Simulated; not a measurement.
# BaH2 (model cell, started as rutile): a soft mode frozen in, part 2 of 3

Aim: this structure of BaH2 (model cell, started as rutile) is to be tested for unstable modes, and one is followed downhill.

DFT PBEsol, scalar-relativistic, plane waves, PAW.

So far. Step 2 (Response at finite wavevector): Symmetry leaves 2 wavevectors to solve. The lowest mode among them, the acoustic zeros apart, lies at Γ and is imaginary, 187.3i cm⁻¹, so the energy falls along it. Step 3 (The mode frozen in, largest atomic shift 0 Å): At this level the gap is 1.66 eV on the k-mesh of the self-consistent run, which can miss the band edges.

The structure was built from a prototype and need not be the compound's stable phase.

### 4. The mode frozen in, largest atomic shift 0.32 Å

The atoms are moved along the unstable eigenvector, the largest shift by 0.32 Å, with the cell fixed.

input.yaml

```yaml
crystal:
  lattice:
    - [5.7680838201, 0.0, 0.0]
    - [0.0, 5.7680838201, 0.0]
    - [0.0, 0.0, 4.3488321063]
  atoms:
    - { symbol: Ba, position: [0.0, 0.0, 0.0] }
    - { symbol: Ba, position: [0.5, 0.5, 0.5] }
    - { symbol: H, position: [0.2794231121, 0.357880422, 0.0] }
    - { symbol: H, position: [0.7205768879, 0.642119578, 0.0] }
    - { symbol: H, position: [0.7794231121, 0.142119578, 0.5] }
    - { symbol: H, position: [0.2205768879, 0.857880422, 0.5] }
kpoints:
  mp_grid: { grid: [4, 4, 6] }
hamiltonian:
  xc: pbesol
scf:
  occupations: { method: gaussian, width: 0.02 }
output:
  forces: true
  stress: true
  eigenvalues: true
```

Run with:

```sh
$ dft run input.yaml --threads 8 --pin off --max-ram 14336MiB --backend cpu --events-out ev --progress --plain --runs-dir out
```

Numbers of over 12 decimals in the logs are rounded to 6 here.

Output:

```text
[...]
Crystal: 6 atoms, lattice volume = 144.689 Å³
Basis set: ecut = 420 eV, 2835 PW (Γ), exchange–correlation on 80×80×60 points (8 copies of the dense FFT grid, shifted against one another)
Bands: 18, of which v1, the nominal top of the filled ones, is band 12 counted from 1 (11 counted from 0)
Symmetry: 8 space group operations
[...]
k-points: 36 of 96
[...]
k-point 0: bands = [... 8 lower, 0.0865, 1.2080, 2.9919, 3.1309, 4.7217, 5.6270, 6.5508, 7.5006, ... 1 higher]
  k-point 1: bands = [... 8 lower, 0.4080, 1.4534, 2.7164, 2.8046, 4.9317, 5.8908, 6.9076, 7.1540, ... 1 higher]
  k-point 2: bands = [... 8 lower, 1.1572, 1.8762, 2.2492, 2.2774, 5.4912, 6.3778, 6.5158, 6.5249, ... 1 higher]
  k-point 35: bands = [... 8 lower, 1.7464, 1.7464, 2.2671, 2.2671, 5.4630, 5.4630, 7.1136, 7.1136, ... 1 higher]
[key lines of the parts left out:]
SCF converged after 6 iterations
Free energy (F): -11789.784127 eV
Fermi energy:    3.926320 eV
P = ⅓ Tr σ = -0.4680 GPa (-4.680 kbar)
```

The job ended after 0.87 s (8 threads of Arm Neoverse V2, shared host; peak memory 0.51 GiB).

Numbers from this step:

| Quantity | Value |
| --- | --- |
| pressure | -0.4680 GPa |
| gap on the k-mesh | 1.591 eV |
| energy from the undistorted cell | -1.14 meV/atom |

The energy, extrapolated to zero smearing, is -1.14 meV/atom against the undistorted cell.

The run ends at a pressure of -0.47 GPa, with forces up to 0.032 eV/Å.

### 5. Energy along the mode, all amplitudes (two of the runs are shown above)

An imaginary frequency means negative curvature, so the energy should fall and then rise again as anharmonic terms take over.

This step gave:

| Item | Value |
| --- | --- |
| depth at the lowest point sampled | 1.14 meV/atom |
| largest atomic shift at that point | 0.32 Å |

Energy from the parent against largest atomic shift:

| largest atomic shift (Å) | energy from the parent (meV/atom) |
| --- | --- |
| 0.000 | 0 |
| 0.040 | -0.039 |
| 0.080 | -0.151 |
| 0.140 | -0.429 |
| 0.220 | -0.875 |
| 0.320 | -1.14 |
| 0.450 | 0.244 |
| 0.600 | 6.91 |

Displacement at unit largest shift by atom:

| atom | x (Å) | y (Å) | z (Å) | size |
| --- | --- | --- | --- | --- |
| Ba1 | 0.000 | 0.000 | 0.000 | 0.000 |
| Ba2 | 0.000 | 0.000 | 0.000 | 0.000 |
| H3 | -0.707 | 0.707 | 0.000 | 1.000 |
| H4 | 0.707 | -0.707 | 0.000 | 1.000 |
| H5 | -0.707 | -0.707 | 0.000 | 1.000 |
| H6 | 0.707 | 0.707 | 0.000 | 1.000 |

The lowest of the steps tried is at 0.32 Å, 1.14 meV/atom below the parent; the bottom of the well need not coincide with a step.

### 6. Relaxation from the frozen mode

Starting from the lowest point found, all atoms and the cell are let go, so that strain and other modes of the same symmetry can join in.

input.yaml, as its differences from that of step 4:

```diff
@@ -17,3 +17,3 @@
 scf:
-  occupations: { method: gaussian, width: 0.02 }
+  occupations: { method: fixed }
 output:
@@ -22 +22,6 @@
   eigenvalues: true
+relax:
+  adjacent_minimum: "off"
+  f_tol: 0.002
+  max_steps: 120
+  cell: { stress_tol: 0.03 }
```

Output:

```text
[...]
Crystal: 6 atoms, lattice volume = 144.689 Å³
Basis set: ecut = 420 eV, 2835 PW (Γ), exchange–correlation on 80×80×60 points (8 copies of the dense FFT grid, shifted against one another)
Bands: 18, of which v1, the nominal top of the filled ones, is band 12 counted from 1 (11 counted from 0)
Symmetry: 8 space group operations
[...]
k-points: 36 of 96
[...]
SCF iter   1: F=—  HF=-11789.787621 eV  |F-HF|=—  |Δ(HF+E_count)|=         —  Δρ=3.66e-3  dr2=1.72e-2  ethr=1.77e-3  ⟨swp⟩=5.0  Hψ=3132  notcnv=0  defer=135
[...]
SCF iter   6: F=-11789.784127 eV  HF=-11789.784127 eV  |F-HF|=2.62e-8  |Δ(HF+E_count)|=   1.00e-6  Δρ=2.53e-6  dr2=1.12e-8  ethr=4.17e-10  ⟨swp⟩=12.2  Hψ=4958  notcnv=0
SCF 1 converged in 6 iterations: F = -11789.784127 eV  dr2 = 1.12e-8
[...]
relax step   1: F+E_penalty+E_count = -11789.78412656 eV  Δ(F+E_penalty+E_count) = +0.000e0 eV  max|allowed force component| = 2.381e-2 eV/Å  Δτ_max = 0.0000 Å  P = -0.468 GPa  Ω = 144.689 Å³  (6 SCF iters, dr2 threshold 1.00e-7 eV, accepted)
Crystal: 6 atoms, lattice volume = 140.929 Å³
Basis set: ecut = 420 eV, 2771 PW (Γ), exchange–correlation on 80×80×60 points (8 copies of the dense FFT grid, shifted against one another)
[...]
iter 1 solved again at ethr=3.61e-5 eV; its pass at ethr=3.10e-3 eV (dr2=8.66e-3 eV) is discarded
[...]
SCF iter   5: F=-11789.825570 eV  HF=-11789.825569 eV  |F-HF|=1.89e-7  |Δ(HF+E_count)|=   5.22e-6  Δρ=8.49e-6  dr2=1.06e-7  ethr=2.50e-9  ⟨swp⟩=11.9  Hψ=5527  notcnv=0
SCF 2 converged in 5 iterations: F = -11789.825570 eV  dr2 = 1.06e-7
relax step   2: F+E_penalty+E_count = -11789.82556964 eV  Δ(F+E_penalty+E_count) = -4.144e-2 eV  max|allowed force component| = 4.384e-2 eV/Å  Δτ_max = 0.0286 Å  P = +0.023 GPa  Ω = 140.929 Å³  energy of the carried Pulay correction = +1.031e-3 eV  (5 SCF iters, dr2 threshold 6.00e-7 eV, accepted)
Crystal: 6 atoms, lattice volume = 137.884 Å³
Basis set: ecut = 420 eV, 2709 PW (Γ), exchange–correlation on 80×80×60 points (8 copies of the dense FFT grid, shifted against one another)
[...]
SCF iter   7: F=-11789.928845 eV  HF=-11789.928845 eV  |F-HF|=6.67e-9  |Δ(HF+E_count)|=   4.94e-9  Δρ=2.64e-6  dr2=1.21e-8  ethr=2.50e-9  ⟨swp⟩=13.4  Hψ=6173  notcnv=0
SCF 3 converged in 7 iterations: F = -11789.928845 eV  dr2 = 1.21e-8
relax step   3: F+E_penalty+E_count = -11789.92884514 eV  Δ(F+E_penalty+E_count) = -1.033e-1 eV  max|allowed force component| = 1.165e-1 eV/Å  Δτ_max = 0.0842 Å  P = -0.057 GPa  Ω = 137.884 Å³  energy of the carried Pulay correction = +1.887e-3 eV  (7 SCF iters, dr2 threshold 6.00e-7 eV, accepted)
[... from here on, the SCF cycles and remarks between the steps are left out ...]
relax step   4: F+E_penalty+E_count = -11790.08804285 eV  Δ(F+E_penalty+E_count) = -1.592e-1 eV  max|allowed force component| = 2.041e-1 eV/Å  Δτ_max = 0.1081 Å  P = -0.207 GPa  Ω = 134.111 Å³  energy of the carried Pulay correction = +2.973e-3 eV  (7 SCF iters, dr2 threshold 6.00e-7 eV, accepted)
relax step   5: F+E_penalty+E_count = -11790.32421981 eV  Δ(F+E_penalty+E_count) = -2.362e-1 eV  max|allowed force component| = 2.555e-1 eV/Å  Δτ_max = 0.2000 Å  P = +0.709 GPa  Ω = 124.610 Å³  energy of the carried Pulay correction = +5.843e-3 eV  (6 SCF iters, dr2 threshold 6.00e-7 eV, accepted)
relax step   6: F+E_penalty+E_count = -11790.53215053 eV  Δ(F+E_penalty+E_count) = -2.079e-1 eV  max|allowed force component| = 3.179e-1 eV/Å  Δτ_max = 0.1487 Å  P = +0.073 GPa  Ω = 123.356 Å³  energy of the carried Pulay correction = +6.237e-3 eV  (6 SCF iters, dr2 threshold 6.00e-7 eV, accepted)
relax step   7: F+E_penalty+E_count = -11790.64666989 eV  Δ(F+E_penalty+E_count) = -1.145e-1 eV  max|allowed force component| = 8.650e-2 eV/Å  Δτ_max = 0.1952 Å  P = -0.586 GPa  Ω = 124.411 Å³  energy of the carried Pulay correction = +5.905e-3 eV  (6 SCF iters, dr2 threshold 6.00e-7 eV, accepted)
relax step   8: F+E_penalty+E_count = -11790.60825408 eV  Δ(F+E_penalty+E_count) = +3.842e-2 eV  max|allowed force component| = 4.773e-2 eV/Å  Δτ_max = 0.1153 Å  P = +1.686 GPa  Ω = 115.549 Å³  energy of the carried Pulay correction = +8.776e-3 eV  (7 SCF iters, dr2 threshold 6.00e-7 eV, rejected (line search))
relax step   9: F+E_penalty+E_count = -11790.67224813 eV  Δ(F+E_penalty+E_count) = -2.558e-2 eV  max|allowed force component| = 9.967e-3 eV/Å  Δτ_max = 0.0866 Å  P = +0.010 GPa  Ω = 121.667 Å³  energy of the carried Pulay correction = +6.773e-3 eV  (9 SCF iters, accepted)
relax step  10: F+E_penalty+E_count = -11790.67236475 eV  Δ(F+E_penalty+E_count) = -1.166e-4 eV  max|allowed force component| = 1.068e-3 eV/Å  Δτ_max = 0.0075 Å  P = +0.000 GPa  Ω = 121.703 Å³  energy of the carried Pulay correction = +6.762e-3 eV  (5 SCF iters, dr2 threshold 6.21e-9 eV, accepted)
relax step  11: F+E_penalty+E_count = -11790.67244645 eV  Δ(F+E_penalty+E_count) = -8.170e-5 eV  max|allowed force component| = 1.065e-3 eV/Å  Δτ_max = 0.0000 Å  P = -0.004 GPa  Ω = 121.703 Å³  stress off target by 4.41e-2 GPa  SCF on the basis re-selected at this cell (its energy is not comparable with the rows above)  (6 SCF iters)
relax step  12: F+E_penalty+E_count = -11790.67248676 eV  Δ(F+E_penalty+E_count) = -4.032e-5 eV  max|allowed force component| = 3.529e-4 eV/Å  Δτ_max = 0.0009 Å  P = +0.001 GPa  Ω = 121.685 Å³  energy of the carried Pulay correction = +5.655e-6 eV  (4 SCF iters, dr2 threshold 4.87e-9 eV, accepted)
[...]
SCF iter   4: F=-11790.672484 eV  HF=-11790.672484 eV  |F-HF|=2.36e-11  |Δ(HF+E_count)|=  1.07e-10  Δρ=6.92e-8  dr2=4.27e-12  ethr=1.00e-12  ⟨swp⟩=12.7  Hψ=5090  notcnv=0
SCF 13 converged in 4 iterations: F = -11790.672484 eV  dr2 = 4.27e-12
relax step  13: F+E_penalty+E_count = -11790.67248424 eV  Δ(F+E_penalty+E_count) = +2.524e-6 eV  max|allowed force component| = 3.543e-4 eV/Å  Δτ_max = 0.0000 Å  P = +0.001 GPa  Ω = 121.685 Å³  stress off target by 6.69e-3 GPa  SCF on the basis re-selected at this cell (its energy is not comparable with the rows above)  (4 SCF iters)
basis re-selected at this cell: Δ(F+E_penalty+E_count) = +2.524e-6 eV, ΔP = -0.000 GPa vs the last step (what re-selecting the basis moved, of the pressure what is left beyond the Pulay correction that the steps carried, after the strain that the cell walked since its last selection, with what the two solves' SCF thresholds leave and, on support functions, any second-order correction that the steps lacked; it is no m [...]
SCF converged after 4 iterations
Free energy (F): -11790.672484 eV
[...]
Internal energy: -11790.672484 eV  (E = F + TS)
E sigma→0 (E₀):  -11790.672484 eV
Fermi energy:    4.585269 eV
[...]
--- Forces (eV/Å), atoms counted from 1 ---
  atom   1  Ba     0.00000000     0.00000000     0.00000000
  atom   2  Ba     0.00000000     0.00000000     0.00000000
  atom   3  H      0.00035431     0.00011657     0.00000000
  atom   4  H     -0.00035431    -0.00011657     0.00000000
  atom   5  H      0.00035431    -0.00011657     0.00000000
  atom   6  H     -0.00035431     0.00011657     0.00000000
  max |Σ_I F_I| component: 5.42e-20 eV/Å
--- Stress (GPa, compression-positive) ---
        0.006695       0.000000       0.000000
        0.000000      -0.006092       0.000000
        0.000000       0.000000       0.000939
  P = ⅓ Tr σ = 0.0005 GPa (0.005 kbar)
--- Band table (eV; the first three rows and the last of 36) ---
  k-point 0: bands = [... 8 lower, 0.9662, 2.5588, 3.9282, 4.5853, 5.6641, 7.9690, 7.9712, 7.9729, ... 2 higher]
  k-point 1: bands = [... 8 lower, 1.2688, 2.7137, 3.7548, 4.1521, 5.9654, 8.1224, 8.1279, 8.7431, ... 2 higher]
  k-point 2: bands = [... 8 lower, 1.9811, 2.9051, 3.4325, 3.5481, 6.6611, 7.9529, 8.5920, 9.0299, ... 2 higher]
  k-point 35: bands = [... 8 lower, 3.2310, 3.2310, 3.2336, 3.2336, 6.5061, 6.5061, 8.4919, 8.4919, ... 2 higher]
--- Relaxed structure (11 steps of the walk, 10 accepted, 2 SCFs on fresh bases) ---
  F+E_penalty+E_count = -11790.67248424 eV   max|allowed force component| = 3.543e-4 eV/Å   (the final SCF, on the basis selected at the relaxed cell)
  cell:  # Å, volume = 121.6852 Å³
    - [6.243231, 0.0, 0.0]
    - [0.0, 4.415864, 0.0]
    - [0.0, 0.0, 4.413799]
  atoms:
    - { symbol: Ba, position: [4.511177880074735e-19, 7.017387813449589e-19, 0.0] }
    - { symbol: Ba, position: [0.5, 0.5, 0.5] }
    - { symbol: H, position: [0.249963, 0.499983, 0.0] }
    - { symbol: H, position: [0.750037, 0.500017, 0.0] }
    - { symbol: H, position: [0.749963, 1.6908876061157857e-5, 0.5] }
    - { symbol: H, position: [0.250037, 0.999983, 0.5] }
```

Wall time 12 s (8 threads); peak memory 0.55 GiB; 85 s of CPU time.

Relaxation path:

| step | energy less that of the first step (eV) | largest force component (eV/Å) | pressure (GPa) | volume (Å³) |
| --- | --- | --- | --- | --- |
| 1 | 0.0000 | 0.0238 | -0.47 | 144.69 |
| 2 | -0.0414 | 0.0438 | 0.02 | 140.93 |
| 3 | -0.1447 | 0.1165 | -0.06 | 137.88 |
| 4 | -0.3039 | 0.2041 | -0.21 | 134.11 |
| 5 | -0.5401 | 0.2555 | 0.71 | 124.61 |
| 6 | -0.7480 | 0.3179 | 0.07 | 123.36 |
| 7 | -0.8625 | 0.0865 | -0.59 | 124.41 |
| 8 | -0.8241 | 0.0477 | 1.69 | 115.55 |
| 9 | -0.8881 | 0.0100 | 0.01 | 121.67 |
| 10 | -0.8882 | 0.0011 | 0.00 | 121.70 |
| 11* | -0.8883 | 0.0011 | 0.00 | 121.70 |
| 12 | -0.8884 | 0.0004 | 0.00 | 121.69 |
| 13* | -0.8884 | 0.0004 | 0.00 | 121.69 |

Relaxation steps marked * repeat the geometry before them on a plane-wave basis chosen anew for their cell, so energy and pressure can jump there. Relaxation step 8 was tried and not accepted.

Forces are held to the 8 operations that the run works with; a distortion that breaks them can't arise in this run.

| cell as run | before | after | change |
| --- | --- | --- | --- |
| a (Å) | 5.768 | 6.243 | +8.2 % |
| b (Å) | 5.768 | 4.416 | -23.4 % |
| c (Å) | 4.349 | 4.414 | +1.5 % |
| volume (Å³/atom) | 24.11 | 20.28 | -15.9 % |

The atoms that moved most (Å, as changes of fractional coordinates times the final cell):

| atom | dx | dy | dz | length |
| --- | --- | --- | --- | --- |
| H5 | -0.184 | -0.628 | 0.000 | 0.654 |
| H3 | -0.184 | 0.628 | 0.000 | 0.654 |
| H6 | 0.184 | 0.628 | 0.000 | 0.654 |
| H4 | 0.184 | -0.628 | 0.000 | 0.654 |

Numbers from this step:

```yaml
pressure: 5.14e-4 GPa
gap_on_the_k_mesh: 1.079 eV
volume_per_atom: 20.28 Å³
```

The distorted start has space group Pnnm; the relaxation ends in Fm-3m.

(Continued in part 3 of 3.)

[Logs are printed without paths, hosts, clocks, repeated set-up lines and the standing remarks that a program may print on its own settings, such as how far it seeks lower states.]

[Hosts, paths, dates, database ids (printed as entryN), source tags and the programs' standing remarks are cut or masked in the printed files.]
